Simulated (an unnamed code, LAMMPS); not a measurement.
# Site preference of N in place of O in amorphous 32Ga2O3-68GeO2 (mol %) (69 atoms), part 2 of 3

At which site of amorphous 32Ga2O3-68GeO2 (mol %) (69 atoms) does N in place of O cost least, and what about the site decides it?

unnamed code; Kohn-Sham DFT, revPBE, PAW (set soft_1), plane waves.

The cell: 12 Ga, 13 Ge and 44 O. The quench rate of 20 K/ps is orders of magnitude faster than experiment. The starting topology of bonds comes from the classical model. The Brillouin zone is sampled at Γ only, in a cell whose shortest periodic width is 9 Å.

So far. Step 2 (Single point at the start): The r.m.s. force at the start is 0.93 eV/Å. Step 3 (Relaxation): The relaxation converged after 11 steps, 5.38 eV below its start, with a largest force component of 0.034 eV/Å.

## Step 4: Single point at the relaxed geometry

One more single point at the end of the walk gives the fuller output and checks the residual forces.

File input.yaml:

```yaml
crystal:
  lattice:
    - [9.38326, 0.0, 0.0]
    - [0.0, 9.38326, 0.0]
    - [0.0, 0.0, 9.38326]
  atoms:
    - { symbol: Ga, position: [0.69654, 0.66641, 0.28029] }
    - { symbol: Ga, position: [0.87982, 0.75205, 0.8382] }
    - { symbol: Ga, position: [0.74206, 0.98734, 0.17431] }
    - { symbol: Ga, position: [0.17013, 0.62507, 0.38795] }
    - { symbol: Ga, position: [0.51241, 0.76447, 0.99015] }
    - { symbol: Ga, position: [0.70321, 0.50587, 0.895] }
    [... 57 atom lines left out ...]
    - { symbol: O, position: [0.80605, 0.82663, 0.64588] }
    - { symbol: O, position: [0.6939, 0.14672, 0.29735] }
    - { symbol: O, position: [0.84911, 0.6283, 0.0021] }
    - { symbol: O, position: [0.2541, 0.94946, 0.65712] }
    - { symbol: O, position: [0.12159, 0.93623, 0.16639] }
    - { symbol: O, position: [0.98442, 0.03041, 0.52127] }
kpoints:
  mp_grid: { grid: [1, 1, 1] }
hamiltonian:
  xc: revpbe
  pseudopotentials: { kind: paw, paw: { folder: soft_1 } }
scf:
  occupations: { method: gaussian, width: 0.05 }
output:
  forces: true
  stress: true
  populations: true
  dos:
    method: { smearing: { sigma: 0.15 } }
    de: 0.1
    projected: { site_lists: { Ga: [Ga], Ge: [Ge], O: [O] } }
  eigenvalues: true
  write_density: true
  write_potential: true
  volumetric_format: npy
```

The run is started by

```sh
dft run input.yaml --threads 4 --pin off --max-ram 8192MiB --backend cpu --events-out ev --progress --plain --runs-dir out
```

Numbers of over 12 decimals in the logs are rounded to 6 here.

Log:

```text
[...]
Crystal: 69 atoms, lattice volume = 826.154 Å³
Basis set: ecut = 420 eV, 16135 PW (Γ), exchange–correlation on 128×128×128 points (8 copies of the dense FFT grid, shifted against one another)
Bands: 370, of which v1, the nominal top of the filled ones, is band 301 counted from 1 (300 counted from 0)
Symmetry: 1 space group operations
[...]
k-points: 1
[...]
SCF iter   1: F=—  HF=-126369.596068 eV  |F-HF|=—  |Δ(HF+E_count)|=         —  Δρ=1.11e-1  dr2=6.19e1  ethr=3.10e-3  ⟨swp⟩=6.0  Hψ=1485  notcnv=0
[...]
SCF iter  13: F=-126351.466532 eV  HF=-126351.466532 eV  |F-HF|=1.86e-8  |Δ(HF+E_count)|=   4.05e-7  Δρ=2.54e-6  dr2=4.94e-8  ethr=1.66e-11  ⟨swp⟩=17.0  Hψ=2980  notcnv=0
SCF 1 converged in 13 iterations: F = -126351.466532 eV  dr2 = 4.94e-8
[...]
SCF converged after 13 iterations
Free energy (F): -126351.466532 eV
[...]
Internal energy: -126351.466532 eV  (E = F + TS)
E sigma→0 (E₀):  -126351.466532 eV
Fermi energy:    7.289407 eV
[...]
--- Forces (eV/Å), atoms counted from 1 ---
  atom   1  Ga     0.00598572    -0.00500908    -0.01565291
  atom   2  Ga    -0.00669988     0.00086899     0.01359224
  atom   3  Ga     0.00490716     0.00782178    -0.01433976
  atom   4  Ga    -0.00075945    -0.02701483    -0.01707630
  atom   5  Ga    -0.00725323    -0.01154621     0.02122481
  atom   6  Ga     0.00288374    -0.01118814    -0.00067813
  atom   7  Ga    -0.01299305     0.00186807    -0.01498749
  atom   8  Ga     0.00584558     0.00034938    -0.00167844
  atom   9  Ga     0.00474899     0.00046961    -0.00305522
  atom  10  Ga    -0.00673476     0.00891789     0.00571771
  atom  11  Ga     0.01102488     0.00834394     0.00334525
  atom  12  Ga    -0.01044881     0.00652054    -0.00199671
  atom  13  Ge     0.01490092     0.01608713     0.01578043
  atom  14  Ge    -0.00819407     0.00978193    -0.01892058
[...]
atom  68  O      0.00990957     0.00485966     0.00376015
  atom  69  O      0.00823142     0.00403908    -0.00763585
  max |Σ_I F_I| component: 7.78e-5 eV/Å
--- Stress (GPa, compression-positive) ---
        2.546443      -1.956235      -0.885580
       -1.956235       2.821932      -1.258372
       -0.885580      -1.258372       1.332013
  P = ⅓ Tr σ = 2.2335 GPa (22.335 kbar)
--- Band table (eV) ---
[...]
--- Löwdin populations: 69 sites ---
  site symbol       q [e]
     0     Ga     11.9157
     1     Ga     11.8708
     2     Ga     11.8970
[...]
68      O      6.6601
  spilling = 0.004417 (of n_electrons = 602.000000)
```

Run time: 10 s. Hardware: 4 threads of Intel Xeon Platinum 8375C at 2.90GHz (Ice Lake), shared host; peak memory 1.2 GiB; 37 s of CPU time.

Read from the output:

| Item | Value |
| --- | --- |
| free energy | -126351.4665 eV |
| free energy per atom | -1831.1807 eV/atom |
| SCF cycles | 13 |
| pressure | 2.233 GPa |
| r.m.s. force component | 0.01117 eV/Å |
| longest force | 0.04109 eV/Å |
| Fermi energy | 7.289 eV |
| gap (highest filled to lowest empty level) | 1.691 eV |
| spilling of the projection | 0.004417 |

## Step 5: N on a site of O, site O36

The site has 2 bonded neighbours (GaGe) at 1.84 Å on average, by cutoffs that count no bonds between two metal atoms or like ions. The change is made in the relaxed cell and the atoms are relaxed again, with spin allowed.

File input.yaml:

```yaml
crystal:
  lattice:
    - [9.38326, 0.0, 0.0]
    - [0.0, 9.38326, 0.0]
    - [0.0, 0.0, 9.38326]
  atoms:
    [... atom lines 1 to 32 left out ...]
    - { symbol: O, position: [0.04964, 0.84766, 0.86036] }
    - { symbol: O, position: [0.82221, 0.84396, 0.3319] }
    - { symbol: O, position: [0.63889, 0.81033, 0.14934] }
    - { symbol: "N", position: [0.29579, 0.33103, 0.69121], spin: 0.6 }
    - { symbol: O, position: [0.41111, 0.02347, 0.19973] }
    - { symbol: O, position: [0.03622, 0.21495, 0.26421] }
    - { symbol: O, position: [0.36027, 0.93108, 0.93918] }
    [... atom lines 40 to 69 left out ...]
magnetization:
  spin_polarized: true
kpoints:
  mp_grid: { grid: [1, 1, 1] }
hamiltonian:
  xc: revpbe
  pseudopotentials: { kind: paw, paw: { folder: soft_1 } }
scf:
  occupations: { method: fermi_dirac, width: 0.025 }
  lower_state_search: "off"
output:
  forces: true
  eigenvalues: true
relax:
  f_tol: 0.05
  max_steps: 90
```

Log:

```text
[...]
Crystal: 69 atoms, lattice volume = 826.154 Å³
Basis set: ecut = 420 eV, 16135 PW (Γ), exchange–correlation on 128×128×128 points (8 copies of the dense FFT grid, shifted against one another)
Bands: 371, of which v1, the nominal top of the filled ones, is band 301 counted from 1 (300 counted from 0)
Symmetry: 1 space group operations
[...]
k-points: 1
[...]
Starting moments: Σ|m| = 1.8 μB on 3 of 69 sites
[...]
SCF iter   1: F=—  HF=-126185.824750 eV  |F-HF|=—  |Δ(HF+E_count)|=         —  Δρ=6.26e-2 (↑5.49e-2 ↓6.26e-2)  dr2=8.00e1  dr2_m=1.61e0  M=0.019 μB ∫|m|=0.217 μB  β_m=0.30  ethr=3.10e-3  ⟨swp⟩=6.0  Hψ=2974  notcnv=0
[...]
spin=Collinear: Resta preconditioning applied to the charge; magnetization (m = ρ↑ − ρ↓) channel mixes plain (no charge-response kernel on spin).
SCF iter   2: F=—  HF=-126172.318768 eV  |F-HF|=—  |Δ(HF+E_count)|=    1.35e1  Δρ=4.00e-2 (↑3.54e-2 ↓4.00e-2)  dr2=2.46e1  dr2_m=9.79e-1  M=0.999 μB ∫|m|=1.048 μB  β_m=0.30  ethr=3.10e-3  ⟨swp⟩=2.0  Hψ=1248  notcnv=0  defer=132
SCF iter   3: F=—  HF=-126166.941730 eV  |F-HF|=—  |Δ(HF+E_count)|=    5.38e0  Δρ=2.11e-2 (↑1.81e-2 ↓2.11e-2)  dr2=5.76e0  dr2_m=5.09e-1  M=1.000 μB ∫|m|=1.105 μB  β_m=0.30  ethr=3.10e-3  ⟨swp⟩=3.0  Hψ=1082  notcnv=0  defer=132
[...]
SCF iter   7: F=—  HF=-126165.938834 eV  |F-HF|=—  |Δ(HF+E_count)|=   7.50e-2  Δρ=2.53e-3 (↑2.53e-3 ↓2.37e-3)  dr2=6.84e-3  dr2_m=4.38e-2  M=1.000 μB ∫|m|=1.089 μB  β_m=0.30  ethr=7.58e-6  ⟨swp⟩=2.5  Hψ=1213  notcnv=0  defer=132
[...]
spin-set hold released at iteration 7 (site moments contracting): the magnetisation degrees of freedom join the quasi-Newton model from the next iteration; the mixer history was flushed
SCF iter   8: F=—  HF=-126165.952616 eV  |F-HF|=—  |Δ(HF+E_count)|=   1.38e-2  Δρ=1.81e-3 (↑1.81e-3 ↓1.78e-3)  dr2=3.10e-3  dr2_m=2.38e-2  M=1.000 μB ∫|m|=1.095 μB  β_m=0.65  ethr=1.14e-6  ⟨swp⟩=2.0  Hψ=1174  notcnv=0  defer=132
[...]
SCF iter  12: F=-126165.976793 eV  HF=-126165.976778 eV  |F-HF|=1.51e-5  |Δ(HF+E_count)|=   4.53e-5  Δρ=1.69e-5 (↑1.57e-5 ↓1.69e-5)  dr2=9.47e-6  dr2_m=1.72e-7  M=1.000 μB ∫|m|=1.119 μB  ethr=1.04e-8  ⟨swp⟩=11.5  Hψ=3415  notcnv=0
SCF 1 converged in 12 iterations: F = -126165.976793 eV  dr2 = 9.47e-6
[...]
relax step   1: F+E_penalty+E_count = -126165.97679264 eV  Δ(F+E_penalty+E_count) = +0.000e0 eV  max|allowed force component| = 1.180e0 eV/Å  Δτ_max = 0.0000 Å  (12 SCF iters, dr2 threshold 6.25e-5 eV, accepted)
[... from here on, the SCF cycles and remarks between the steps are left out ...]
relax step   2: F+E_penalty+E_count = -126166.13096943 eV  Δ(F+E_penalty+E_count) = -1.542e-1 eV  max|allowed force component| = 7.340e-1 eV/Å  Δτ_max = 0.1819 Å  (7 SCF iters, dr2 threshold 8.70e-5 eV, accepted)
relax step   3: F+E_penalty+E_count = -126166.18830475 eV  Δ(F+E_penalty+E_count) = -5.734e-2 eV  max|allowed force component| = 3.708e-1 eV/Å  Δτ_max = 0.0437 Å  (6 SCF iters, dr2 threshold 3.37e-5 eV, accepted)
relax step   4: F+E_penalty+E_count = -126166.22845223 eV  Δ(F+E_penalty+E_count) = -4.015e-2 eV  max|allowed force component| = 2.283e-1 eV/Å  Δτ_max = 0.0693 Å  (7 SCF iters, dr2 threshold 3.51e-5 eV, accepted)
relax step   5: F+E_penalty+E_count = -126166.09317175 eV  Δ(F+E_penalty+E_count) = +1.353e-1 eV  max|allowed force component| = 7.040e-1 eV/Å  Δτ_max = 0.2000 Å  (9 SCF iters, dr2 threshold 1.33e-5 eV, rejected (line search))
relax step   6: F+E_penalty+E_count = -126166.24928630 eV  Δ(F+E_penalty+E_count) = -2.083e-2 eV  max|allowed force component| = 1.052e-1 eV/Å  Δτ_max = 0.0400 Å  (11 SCF iters, accepted)
relax step   7: F+E_penalty+E_count = -126166.25302801 eV  Δ(F+E_penalty+E_count) = -3.742e-3 eV  max|allowed force component| = 9.055e-2 eV/Å  Δτ_max = 0.0901 Å  (9 SCF iters, accepted)
relax step   8: F+E_penalty+E_count = -126166.25667407 eV  Δ(F+E_penalty+E_count) = -3.646e-3 eV  max|allowed force component| = 8.061e-2 eV/Å  Δτ_max = 0.0187 Å  (9 SCF iters, accepted)
relax step   9: F+E_penalty+E_count = -126166.25855349 eV  Δ(F+E_penalty+E_count) = -1.879e-3 eV  max|allowed force component| = 6.059e-2 eV/Å  Δτ_max = 0.0090 Å  (6 SCF iters, dr2 threshold 4.82e-6 eV, accepted)
relax step  10: F+E_penalty+E_count = -126166.25906351 eV  Δ(F+E_penalty+E_count) = -5.100e-4 eV  max|allowed force component| = 2.712e-2 eV/Å  Δτ_max = 0.0272 Å  (9 SCF iters, accepted)
SCF converged after 9 iterations
Magnetization: 1.0000 μB (301.0000 up, 300.0000 down)
Absolute magnetization: 1.1322 μB (∫|ρ↑−ρ↓|, with the PAW one-centre terms)
[...]
Per-site moments (μB) at R_I (Å): [(6.363269998751076e-5, 0.787663), (2.407482386977554e-6, 0.760706), (0.000285911, 0.782592), (-0.000110631, 0.788857), (-6.232210022914453e-6, 0.802623), [...]
Free energy (F): -126166.259064 eV
[...]
Internal energy: -126166.259064 eV  (E = F + TS)
E sigma→0 (E₀):  -126166.259064 eV
Fermi energy:    7.358425 eV
[...]
Σ components = -126166.259064   (vs F -126166.259064, Δ=0.00e0)
--- Forces (eV/Å), atoms counted from 1 ---
  atom   1  Ga    -0.00074453    -0.00178253    -0.00014560
  atom   2  Ga    -0.00615997    -0.00347829    -0.00401414
  atom   3  Ga     0.00161522    -0.00140936     0.00428703
  atom   4  Ga    -0.00970893     0.00124481    -0.00226011
[...]
atom  69  O     -0.00187208     0.00194919     0.01326955
  max |Σ_I F_I| component: 7.04e-5 eV/Å
--- Band table (eV) ---
[...]
--- Relaxed structure (10 steps of the walk, 9 accepted, 0 SCFs on fresh bases) ---
  F+E_penalty+E_count = -126166.25906351 eV   max|allowed force component| = 2.712e-2 eV/Å
  atoms:
    - { symbol: Ga, position: [0.699454, 0.664915, 0.277308] }
    - { symbol: Ga, position: [0.879385, 0.752023, 0.840031] }
    - { symbol: Ga, position: [0.742924, 0.987753, 0.174012] }
    - { symbol: Ga, position: [0.169764, 0.622626, 0.385187] }
[...]
- { symbol: O, position: [0.983610, 0.031419, 0.518610] }
```

It took 1.9 min on 4 threads; peak memory 2 GiB; 7.2 min of CPU time.

The relaxation converged after 10 steps, 0.282 eV below its start, with a largest force component of 0.027 eV/Å.

The surroundings of the N atom, after relaxation, nearest first, numbered as they follow in the input and with coordinates relative to it.

| atom | x | y | z | distance (Å) | bonds | moment (μB) |
| --- | --- | --- | --- | --- | --- | --- |
| N36 | 0.00 | 0.00 | 0.00 | 0.00 | 3 | 0.60 |
| Ge21 | 0.28 | 1.87 | 0.12 | 1.90 | 6 | 0.00 |
| Ga11 | 1.23 | -1.08 | -0.97 | 1.90 | 5 | 0.00 |
| Ge20 | -1.42 | 0.15 | 1.48 | 2.06 | 6 | 0.00 |
| O55 | 1.85 | -1.34 | 0.87 | 2.45 | 3 | 0.06 |
| O45 | 0.03 | 1.21 | 2.15 | 2.47 | 3 | 0.05 |
| O31 | -1.76 | 1.71 | 0.36 | 2.48 | 3 | 0.04 |
| O28 | -2.46 | -1.05 | 0.50 | 2.72 | 2 | 0.01 |
| O26 | 0.18 | 2.17 | -1.77 | 2.81 | 3 | 0.01 |
| O44 | 2.28 | 1.87 | -0.13 | 2.95 | 4 | 0.00 |
| O56 | 0.02 | -1.08 | -2.78 | 2.98 | 3 | 0.00 |
| O48 | -0.91 | -1.42 | 2.56 | 3.07 | 3 | 0.00 |

The column of bonds counts only the pairs O-Ge within 2.27 Å, O-Ga within 2.38 Å, Ge-N within 2.10 Å, Ga-N within 2.33 Å; other neighbours, such as metal atoms beside each other in a compound, aren't counted, and periodic images can show an atom twice.

The largest move is 0.28 Å, by N36.

## Step 6: N on a site of O, site O46

The site has 4 bonded neighbours (Ga4) at 2.04 Å on average. 

Input and log are left out; they have the form of those shown for this kind of step.

Wall time 1.9 min (4 threads of Intel Xeon Platinum 8375C at 2.90GHz (Ice Lake), shared host); peak memory 2 GiB; 7.4 min of CPU time.

The relaxation converged after 9 steps, 0.171 eV below its start, with a largest force component of 0.049 eV/Å.

The surroundings of the N atom, after relaxation, nearest first, numbered as they follow in the input and with coordinates relative to it.

| atom | x | y | z | distance (Å) | bonds | moment (μB) |
| --- | --- | --- | --- | --- | --- | --- |
| N46 | 0.00 | 0.00 | 0.00 | 0.00 | 3 | 0.52 |
| Ga12 | -0.64 | 1.80 | -0.19 | 1.92 | 5 | 0.00 |
| Ga11 | -1.13 | -1.03 | 1.28 | 1.99 | 5 | 0.00 |
| Ga8 | 1.75 | -0.07 | -1.02 | 2.03 | 4 | 0.00 |
| Ga7 | -0.76 | -1.55 | -1.60 | 2.35 | 5 | 0.00 |
| O56 | -2.36 | -0.99 | -0.67 | 2.65 | 3 | 0.08 |
| O65 | 1.17 | -1.74 | -1.76 | 2.73 | 3 | 0.02 |
| O59 | -0.79 | -2.61 | 0.21 | 2.74 | 3 | 0.01 |
| O44 | -0.23 | 1.83 | 2.10 | 2.79 | 4 | 0.04 |
| O63 | 1.22 | 2.54 | -0.10 | 2.82 | 3 | 0.02 |
| O52 | 2.79 | -0.12 | 0.62 | 2.86 | 3 | 0.02 |
| O57 | -0.44 | 2.06 | -2.03 | 2.92 | 3 | 0.02 |

The column of bonds counts only the pairs O-Ge within 2.23 Å, O-Ga within 2.38 Å, Ga-N within 2.26 Å; other neighbours, such as metal atoms beside each other in a compound, aren't counted, and periodic images can show an atom twice.

The largest move is 0.20 Å, by N46.

## Step 7: N on a site of O, site O63

The site has 3 bonded neighbours (Ga2Ge) at 1.95 Å on average. 

Input and log are left out; they have the form of those shown for this kind of step.

The job ended after 2.2 min (4 threads of Intel Xeon Platinum 8375C at 2.90GHz (Ice Lake), shared host; peak memory 2 GiB; 8.5 min of CPU time).

The relaxation converged after 12 steps, 0.243 eV below its start, with a largest force component of 0.040 eV/Å.

(Continued in part 3 of 3.)

[Logs are printed without paths, hosts, clocks, repeated set-up lines and the standing remarks that a program may print on its own settings, such as how far it seeks lower states.]

[Hosts, paths, dates, database ids (printed as entryN), source tags and the programs' standing remarks are cut or masked in the printed files.]
